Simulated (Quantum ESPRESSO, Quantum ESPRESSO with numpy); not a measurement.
## InP (3C polytype, cell built by hand): Seebeck coefficient, 600 K against p-type doping, fitted and tested on a withheld row

System: InP (3C polytype, cell built by hand), 1 In and 1 P in the cell, space group F-43m. Cell as run: a = 4.143, b = 4.143, c = 4.143 Å, angles 60.0, 60.0, 60.0°, 2 atoms. From the study “InP (3C polytype, cell built by hand): band edges, effective masses and transport”.

Method: DFT PBEsol, scalar-relativistic, plane waves, GBRV ultrasoft pseudopotentials (Quantum ESPRESSO 7.5). Settings shared by all rows: cutoff 40 Ry. The valence top is 3-fold degenerate, so holes have several branches whose masses depend on direction. Spin–orbit coupling, left out here, would split a branch off, which lowers the hole density of states and the p-type Seebeck coefficient. Semilocal functionals usually give gaps that are too small, and light masses that are too light along with them. Spin–orbit coupling is left out, which can shift and split bands of the heavier elements. The cell was built by hand with ideal stacking and relaxed free-standing, without a substrate.

Mean of the diagonal.

The table, with one value held back:

```
p-type doping (cm⁻³)  Seebeck coefficient, 600 K (μV/K)
            1.000e17                              243.7
            1.000e18                              623.1
            3.000e18                              539.5
            1.000e19                              437.2
            3.000e19                                  ?
            1.000e20                              242.1
            3.000e20                              155.3
            1.000e21                               82.8
```

Q: What Seebeck coefficient, 600 K should the row at p-type doping = 3.000e19 cm⁻³ hold? Fit a suitable law to the other rows.

**Law.** For a non-degenerate semiconductor the Seebeck coefficient moves by (k/e) ln 10 = 198 μV/K for each decade of carriers, a straight line in log10 n. Only rows with |S| over 200 μV/K (a picked bound, near the onset of degeneracy) and past any maximum of |S| are used. In symbols, S = c0 + c1 log10 n, with Seebeck coefficient, 600 K in μV/K.

**Fit.** Least squares on 3 rows: the means are 19.159 for log10 n and 406.267 for the value; the sums about the means are Sxx = 1.19769 and Sxy = -233.848. So c1 = Sxy/Sxx = -195.25 and c0 = 406.267 − c1 × 19.159 = 4147.05.

```
p-type doping (cm⁻³)  log10 n  computed     fit  computed − fit
            3.000e18   18.477     539.5  539.42            0.08
            1.000e19       19     437.2  437.30           -0.10
            1.000e20       20     242.1  242.05            0.05
```

The slope is -195 μV/K a decade, 98 % of the non-degenerate 198.

**Prediction.** At p-type doping = 3.000e19 cm⁻³, log10 n = 19.477, so the law predicts 344.17 μV/K. The computed value is 343.4 μV/K, 0.77 below the prediction (0.2 % of it). The row lies between fitted rows, so this is an interpolation.

Measured cost of this study's runs, whether or not they are used above (Quantum ESPRESSO's pw.x, PBEsol, InP, 2 atoms, cutoff 40 Ry), all on 4 MPI ranks of Intel Xeon at 2.50GHz (Skylake/Cascade Lake), shared host:

| run | k-mesh | dense mesh | runs | wall time |
| --- | --- | --- | --- | --- |
| SCF | 6×6×6 | – | 1 | 7.5 s |
| cell relaxation | 10×10×10 | – | 1 | 52 s |
| SCF | 10×10×10 | – | 1 | 14 s |
| states at fixed density | 18×18×18 | 18×18×18 | 1 | 35 s |
| bands at fixed density | – | – | 2 | 11 to 27 s each |

Each time is that of one step. Some steps read the files of earlier runs, which need not all be listed here.

[Launcher and loader lines and one remark on files are left out of these logs.]

[Logs are printed without paths, hosts, clocks, repeated set-up lines and the standing remarks that a program may print on its own settings, such as how far it seeks lower states.]

[Hosts, paths, dates, database ids (printed as entryN), source tags and the programs' standing remarks are cut or masked in the printed files.]
